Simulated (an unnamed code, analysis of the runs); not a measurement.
# Scatterers in a linear Sn chain, part 3 of 5

Wanted: T(E), conductance and thermopower of the chain with each of a few defects.

unnamed code; DFT PBE, plane waves, PAW; relaxation of a chain's period (the session's first sound run).

So far, channels at the energy nearest the Fermi level, one spin: step 3 (the wire at its relaxed period) 3.

**5. The open system, 14 atoms, spin none, defect HH set into the chain**

This step: DFT PBE, plane waves, PAW; transmission of a junction in a chain (unnamed code).

The cell is now read as a scatterer between two semi-infinite leads, named by two sites one period apart. The scattering states in its self-consistent potential are matched to the leads' states at each energy. One point across is taken, as for a wire in vacuum.

Contents of input.yaml:

```yaml
crystal:
  lattice:
    - [7.5, 0.0, 0.0]
    - [0.0, 7.5, 0.0]
    - [0.0, 0.0, 34.9439346008]
  atoms:
    - { symbol: Sn, position: [0.5, 0.5, 0.0] }
    - { symbol: Sn, position: [0.5, 0.5, 0.079769052] }
    - { symbol: Sn, position: [0.5, 0.5, 0.159538105] }
    - { symbol: Sn, position: [0.5, 0.5, 0.239307157] }
    - { symbol: Sn, position: [0.5, 0.5, 0.3149101568] }
    - { symbol: Sn, position: [0.5, 0.5, 0.389515337] }
    - { symbol: Sn, position: [0.5, 0.5, 0.4635613902] }
    - { symbol: Sn, position: [0.5, 0.5, 0.6120528167] }
    - { symbol: Sn, position: [0.5, 0.5, 0.6860914234] }
    - { symbol: Sn, position: [0.5, 0.5, 0.760692843] }
    - { symbol: Sn, position: [0.5, 0.5, 0.840461895] }
    - { symbol: Sn, position: [0.5, 0.5, 0.920230948] }
    - { symbol: H, position: [0.5, 0.5, 0.5266558041] }
    - { symbol: H, position: [0.5, 0.5, 0.5488542634] }
kpoints:
  mp_grid: { grid: [1, 1, 4] }
scf:
  occupations: { method: fermi_dirac, width: 0.05 }
hamiltonian:
  xc: pbe
output:
  transmission:
    e_range: [-2, 2]
    de: 0.035
    kmesh: [1, 1]
    reduced_basis: true
    leads: [[11, 0]]
  dos: { projected: true, e_range: [-4, 3] }
  write_potential: true
  write_density: true
  volumetric_format: npy
  elf: true
```

The run is started by

```
$ dft run input.yaml --threads 4 --pin off --max-ram 8192MiB --backend cpu --events-out ev --progress --plain --runs-dir out
```

Numbers of over 12 decimals in the logs are rounded to 6 here.

Output:

```text
[...]
Crystal: 14 atoms, lattice volume = 1965.596 Å³
Basis set: ecut = 420 eV, 38469 PW (Γ)
Bands: 102, of which v1, the nominal top of the filled ones, is band 85 counted from 1 (84 counted from 0)
Symmetry: 8 space group operations
[...]
k-points: 3 of 4 (time reversal used)
[...]
SCF iter   1: F=—  HF=-72304.591248 eV  |F-HF|=—  |Δ(HF+E_count)|=         —  Δρ=2.15e-3  dr2=6.13e-1  ethr=1.77e-3  ⟨swp⟩=6.0  Hψ=1134  notcnv=0  defer=6
[...]
SCF iter  12: F=-72304.528114 eV  HF=-72304.528114 eV  |F-HF|=2.38e-8  |Δ(HF+E_count)|=   1.93e-8  Δρ=4.99e-7  dr2=3.01e-8  ethr=5.88e-11  ⟨swp⟩=11.3  Hψ=852  notcnv=0
SCF 1 converged in 12 iterations: F = -72304.528114 eV  dr2 = 3.01e-8
[...]
transmission: 44 of 264 steps passed
transmission: 88 of 264 steps passed
[...]
transmission: 264 of 264 steps passed
WARN: The output density's exchange-correlation potential varies sharply where the density is thin. Do not read a vacuum level from v_tot or v_xc, or from such a field of the output density. On a cell that repeats whose density bears no net charge and no dipole along the vacuum's axis use v_es (v_loc + v_h of the components); under efield.dipole_correction with no amplitude use v_es + v_field, which holds any externa [...]
SCF converged after 12 iterations
Free energy (F): -72304.528114 eV
[...]
Internal energy: -72304.368493 eV  (E = F + TS)
E sigma→0 (E₀):  -72304.448304 eV
Entropy (-TS):   -0.159621 eV (-11.402 meV/atom)
Fermi energy:    -1.815487 eV
[...]
--- Band table (eV) ---
  k-point 0: bands = [... 81 lower, -2.0932, -2.0932, -1.8659, -1.8382, -1.8382, -1.4703, -1.4703, -1.1274, ... 13 higher]
  k-point 1: bands = [... 81 lower, -2.1027, -2.1027, -2.0823, -1.8230, -1.8230, -1.4891, -1.4891, -1.0552, ... 13 higher]
  k-point 2: bands = [... 81 lower, -2.3087, -2.1119, -2.1119, -1.8074, -1.8074, -1.5080, -1.5080, -1.0339, ... 13 higher]
--- Transmission ---
  basis      : 497 plane waves across, 44 finite elements along
  points     : 1, standing for a mesh of 1 x 1
[...]
crystal 0  : Sn1, at the sites [11, 0], period 2.7874 Å, over 19.51 Å; its Hamiltonian steps by up to 17.0 meV
[...]
filled         : 25.7 meV under the level at which it is neutral
    channels       : 3.000000e0 a spin
[...]
junction   : crystal 0 to crystal 0, 0.70 to 32.85 Å
    transmission   : 3.609107e-1 a spin
    error estimate : 7.845679e-5 a spin from the reduction of the transverse basis, at the most 1.588627e-4 at -0.775000 eV
    conductance    : 4.9647e13 S/m² at 300 K (4.9644e13 on every other energy)
    error estimate : 0.0 % from the energy spacing and 0.0 % from band edges of the leads and from resonances (wavevectors taken as independent; lower de), 0.0 % from the reduction of the transverse basis, 0.2 % from the steps of its leads' Hamiltonians or their offsets (lay more layers), 0.0 % from the distance to neutral
    resistance     : 1.7722e-2 Ω µm² beyond half of each lead's own
```

Wall time 34 s (4 threads of AMD EPYC 9B14 (Zen 4), shared host); peak memory 2.6 GiB; 2.1 min of CPU time.

This step gave:

```yaml
energy_at_zero_smearing: -72304.4483 eV
transmission_at_the_energy_nearest_the_fermi_level_one_spin: 0.3609
step_of_the_lead_s_hamiltonian: 17 meV
conductance_of_the_junction: 0.3604 G₀
```

Transmission, one spin against energy, zero at the Fermi level:

energy (eV), transmission, one spin and a bar from the least value:
```
   -2.000      0.711 ##############################
   -1.895      0.709 ##############################
   -1.790      0.694 #############################
   -1.685      0.668 ##########################
   -1.615      0.647 #########################
   -1.510      0.612 ######################
   -1.405      0.576 ###################
   -1.300      0.540 ################
   -1.195      0.505 #############
   -1.090      0.472 ##########
   -0.985      0.443 ########
   -0.915      0.425 #######
   -0.810      0.401 #####
   -0.705      0.386 ###
   -0.600      0.368 ##
   -0.495      0.356 #
   -0.390      0.349 
   -0.285      0.348 
   -0.215      0.351 #
   -0.110      0.357 #
   -0.005      0.361 #
    0.100      0.360 #
    0.205      0.355 #
    0.310      0.349 
    0.415      0.346 
    0.485      0.344 
    0.590      0.345 
    0.695      0.348 
    0.800      0.352 #
    0.905      0.359 #
    1.010      0.367 ##
    1.115      0.376 ###
    1.185      0.382 ###
    1.290      0.392 ####
    1.395      0.403 #####
    1.500      0.412 ######
    1.605      0.421 ######
    1.710      0.429 #######
    1.815      0.436 ########
    1.885      0.441 ########
```

Open channels of the lead, one spin against energy, zero at the Fermi level:

```csv
energy (eV),"open channels of the lead, one spin"
-2.000,1
-1.790,1
-1.615,1
-1.405,1
-1.195,1
-0.985,1
-0.810,1
-0.600,3
-0.390,3
-0.215,3
-0.005,3
0.205,3
0.415,3
0.590,3
0.800,3
1.010,3
1.185,3
1.395,3
1.605,3
1.815,3
```

Projected DOS an atom over height of the atomic layer and energy from the Fermi level. Layers: Sn Sn Sn Sn Sn Sn Sn H H Sn Sn Sn Sn Sn (hydrogen named only where alone); broadened by a Gaussian of 0.15 eV, since few k-points sample the long cell.

Ten even steps from '0' (0.00 states/eV) to '9' (2.78 states/eV), each cell a mean:
```
23041130021140
34142140031151
33424140051434
32413040040423
32414050050514
44243160061342
45462470063275
77842660056358
87658840059956
22368620026743
00111110011110
00000010010110
00000000000000
00000000000000
11110010010011
00000000000000
00000000000000
00000000000000
00000000000000
11111110010000
00000000000000
00010010011111
```
Columns: height of the atomic layer (Å) from 0 to 32.2 (not evenly spaced); rows upwards: energy from the Fermi level (eV) from -3.98 to 1.47.

Valence density in the ca plane at fractional y = 0.500, with atoms of Sn and H within 0.2 Å of it. It is the smooth field of the valence electrons, not physical close to the nuclei.

Values in units of 1e0 e/Å³, 11 rows by 16 columns, each cell a mean:
```
0.0 0.0 0.0 0.0 0.0 0.0 0.0 0.0 0.0 0.0 0.0 0.0 0.0 0.0 0.0 0.0
0.0 0.0 0.0 0.0 0.0 0.0 0.0 0.0 0.0 0.0 0.0 0.0 0.0 0.0 0.0 0.0
0.0 0.0 0.0 0.0 0.0 0.0 0.0 0.0 0.0 0.0 0.0 0.0 0.0 0.0 0.0 0.0
0.1 0.2 0.2 0.1 0.2 0.1 0.2 0.2 0.0 0.0 0.0 0.1 0.2 0.1 0.2 0.2
0.4 2.5 1.8 0.5 3.5 0.6 1.6 2.7 0.2 0.4 0.3 0.9 3.4 0.4 2.6 1.8
0.6 6.7 4.7 1.0 9.6 1.2 4.1 7.2 0.4 1.3 0.7 2.0 9.0 0.7 6.8 4.5
0.3 1.2 0.9 0.4 1.7 0.4 0.8 1.3 0.1 0.2 0.1 0.5 1.6 0.3 1.3 0.9
0.1 0.1 0.1 0.1 0.1 0.1 0.1 0.1 0.0 0.0 0.0 0.1 0.1 0.1 0.1 0.1
0.0 0.0 0.0 0.0 0.0 0.0 0.0 0.0 0.0 0.0 0.0 0.0 0.0 0.0 0.0 0.0
0.0 0.0 0.0 0.0 0.0 0.0 0.0 0.0 0.0 0.0 0.0 0.0 0.0 0.0 0.0 0.0
0.0 0.0 0.0 0.0 0.0 0.0 0.0 0.0 0.0 0.0 0.0 0.0 0.0 0.0 0.0 0.0
```
Columns run along c (16.0 Å, from fractional 0.27 to 0.72 of the cell), rows up along a (7.5 Å). Atoms in or near the plane, at fractional coordinates: Sn at (0.31, 0.50), Sn at (0.39, 0.50), Sn at (0.46, 0.50), Sn at (0.61, 0.50), Sn at (0.69, 0.50), H at (0.53, 0.50), H at (0.55, 0.50).

Electrostatic potential energy in the ca plane at fractional y = 0.500, with atoms of Sn and H within 0.2 Å of it. With pseudopotentials it is smooth inside the atoms' cores, unlike the true potential.

Values in eV, 11 rows by 16 columns, each cell a mean:
```
  3   3   3   3   3   3   2   2   2   2   2   2   2   3   3   3
  3   2   2   3   3   3   2   2   2   2   2   2   2   3   3   3
  2   2   2   2   2   2   2   1   2   2   2   1   1   2   2   2
  0  -5  -4  -1  -6  -1  -3  -5   1   2   1  -2  -6   0  -4  -3
 -8 -11 -12 -10  -7 -11 -12 -11  -4  -5  -3 -11  -9  -9 -11 -12
-13   0  -5 -13  11 -13  -6   1  -8 -19 -12  -9   8 -14   0  -5
 -5 -13 -12  -7 -14  -8 -12 -14  -2  -1  -1 -10 -14  -6 -13 -12
  1  -1  -1   1  -2   1  -1  -2   1   2   2   0  -2   1  -1  -1
  2   2   2   2   2   2   2   2   2   2   2   2   2   2   2   2
  3   2   3   3   3   3   2   2   2   2   2   2   2   3   3   3
  3   3   3   3   3   3   2   2   2   2   2   2   2   3   3   3
```
Columns run along c (16.0 Å, from fractional 0.27 to 0.72 of the cell; values clipped at the 3rd and 97th percentile), rows up along a (7.5 Å). Atoms in or near the plane, at fractional coordinates: Sn at (0.31, 0.50), Sn at (0.39, 0.50), Sn at (0.46, 0.50), Sn at (0.61, 0.50), Sn at (0.69, 0.50), H at (0.53, 0.50), H at (0.55, 0.50).

ELF in the ca plane at fractional y = 0.500, with atoms of Sn and H within 0.2 Å of it. It is the smooth field of the valence electrons, not physical close to the nuclei.

Values in units of 1e-1, 11 rows by 16 columns, each cell a mean:
```
 0.1  0.1  0.1  0.1  0.2  0.2  0.1  0.1  0.0  0.0  0.0  0.1  0.1  0.1  0.2  0.1
 1.0  1.5  1.2  1.1  2.1  1.9  1.5  2.0  0.8  0.0  0.2  1.6  1.7  1.6  2.2  1.6
 3.0  4.2  3.7  3.3  4.8  4.5  3.9  5.0  1.9  0.1  0.4  4.3  4.4  3.8  5.0  4.2
 4.6  4.6  4.4  4.8  4.4  5.3  4.3  5.1  2.9  2.6  1.5  5.2  4.4  5.0  4.8  4.6
 4.2  2.5  2.8  4.1  1.9  4.1  2.7  2.6  4.0  9.2  6.0  3.8  2.0  4.1  2.4  2.8
 3.8  1.2  1.7  3.6  0.2  3.3  1.7  1.1  4.9 10.0  7.5  2.9  0.4  3.6  1.1  1.7
 4.4  3.2  3.4  4.4  2.8  4.5  3.2  3.4  3.6  8.0  4.6  4.3  2.9  4.4  3.2  3.4
 4.3  4.9  4.6  4.6  5.0  5.4  4.5  5.5  2.6  1.0  0.8  5.3  4.8  4.8  5.3  4.9
 2.4  3.5  2.9  2.6  4.2  3.8  3.3  4.3  1.5  0.0  0.3  3.5  3.7  3.2  4.3  3.5
 0.6  0.9  0.7  0.7  1.3  1.2  0.9  1.2  0.5  0.0  0.1  1.0  1.0  1.0  1.4  1.0
 0.0  0.0  0.0  0.0  0.0  0.0  0.0  0.0  0.0  0.0  0.0  0.0  0.0  0.0  0.0  0.0
```
Columns run along c (16.0 Å, from fractional 0.27 to 0.72 of the cell), rows up along a (7.5 Å). Atoms in or near the plane, at fractional coordinates: Sn at (0.31, 0.50), Sn at (0.39, 0.50), Sn at (0.46, 0.50), Sn at (0.61, 0.50), Sn at (0.69, 0.50), H at (0.53, 0.50), H at (0.55, 0.50).

By hand: the program gives 4.9647 × 10^13 S/m² over the cell's cross-section of 56.25 Å² = 5.625 × 10^-19 m², so one cell conducts 2.793 × 10^-5 S. Divided by G0 = 2e²/h = 7.748 × 10^-5 S this is 0.360 G0, a resistance of 35.8 kΩ.

The conductance is 0.360 G₀, with 3 channels a spin open in the lead. The lead's Hamiltonian steps by 17.0 meV, which the program lets pass, though it counts in the error estimate.

**6. Conductance and thermopower from T(E), 14 atoms**

This step: Landauer integrals over the computed T(E), interpolated linearly between its energies (analysis of the runs above).

Conductance and thermopower are moments of T(E) over the thermal window; sliding the window along E stands for a gate that leaves T(E) rigid.

Numbers from this step:

* conductance at 300 K, interpolated from T(E): 0.3604 G₀
* thermopower at 300 K: -0.2022 μV/K
* Lorenz number over L0: 0.9951

T(E) held rigid; rough near sharp steps of T(E). Table of conductance at 300 K by shift of the leads' level:

```csv
shift of the leads' level (eV),conductance at 300 K (G₀)
-1.65,0.657
-1.55,0.626
-1.45,0.592
-1.40,0.574
-1.30,0.540
-1.20,0.507
-1.10,0.476
-1.05,0.461
-0.95,0.434
-0.85,0.410
-0.75,0.391
-0.65,0.376
-0.60,0.369
-0.50,0.357
-0.40,0.350
-0.30,0.349
-0.20,0.352
-0.15,0.355
-0.05,0.359
0.05,0.360
0.15,0.357
0.20,0.355
0.30,0.350
0.40,0.346
0.50,0.345
0.60,0.345
0.65,0.346
0.75,0.350
0.85,0.355
0.95,0.362
1.05,0.370
1.10,0.375
1.20,0.384
1.30,0.393
1.40,0.403
1.45,0.407
1.55,0.416
1.65,0.424
```

T(E) held rigid; rough near sharp steps of T(E). Table of thermopower at 300 K by shift of the leads' level:

| shift of the leads' level (eV) | thermopower at 300 K (μV/K) |
| --- | --- |
| -1.6 | 3.59 |
| -1.4 | 4.42 |
| -1.2 | 4.65 |
| -1.0 | 4.41 |
| -0.8 | 3.50 |
| -0.6 | 2.74 |
| -0.4 | 0.894 |
| -0.2 | -0.985 |
| 0.0 | -0.202 |
| 0.2 | 1.03 |
| 0.4 | 0.553 |
| 0.6 | -0.357 |
| 0.8 | -1.11 |
| 1.0 | -1.61 |
| 1.2 | -1.81 |
| 1.4 | -1.69 |
| 1.6 | -1.40 |

The two levels move by half the bias each and T(E) is held rigid. Current from the zero-bias T(E) against bias:

```csv
bias (V),current from the zero-bias T(E) (μA)
0.000,0
0.100,2.79
0.200,5.57
0.300,8.34
0.400,11.1
0.500,13.8
0.600,16.5
0.700,19.2
0.800,21.9
0.900,24.6
1.000,27.3
1.100,30.1
1.200,32.8
1.300,35.6
1.400,38.4
1.500,41.3
1.600,44.2
1.700,47.1
1.800,50.1
1.900,53.2
2.000,56.3
```

By hand, Mott's formula: S = −(π²k²T/3e) d ln T/dE, and π²k²T/3e = 7.33 μV/K × eV at 300 K. The computed T is 0.359 at -0.075 eV and 0.361 at +0.065 eV, so d ln T/dE ≈ 0.0353 per eV and S ≈ -0.259 μV/K, against -0.202 from the integrals.

The thermopower is -0.202 μV/K. The Lorenz ratio is 1.00, where the Wiedemann-Franz law gives 1. Moving the level by up to 0.1 eV either way gives -0.96 to 0.64 μV/K.

(Part 3 of 5 ends here.)

[Logs are printed without paths, hosts, clocks, repeated set-up lines and the standing remarks that a program may print on its own settings, such as how far it seeks lower states.]

[Hosts, paths, dates, database ids (printed as entryN), source tags and the programs' standing remarks are cut or masked in the printed files.]
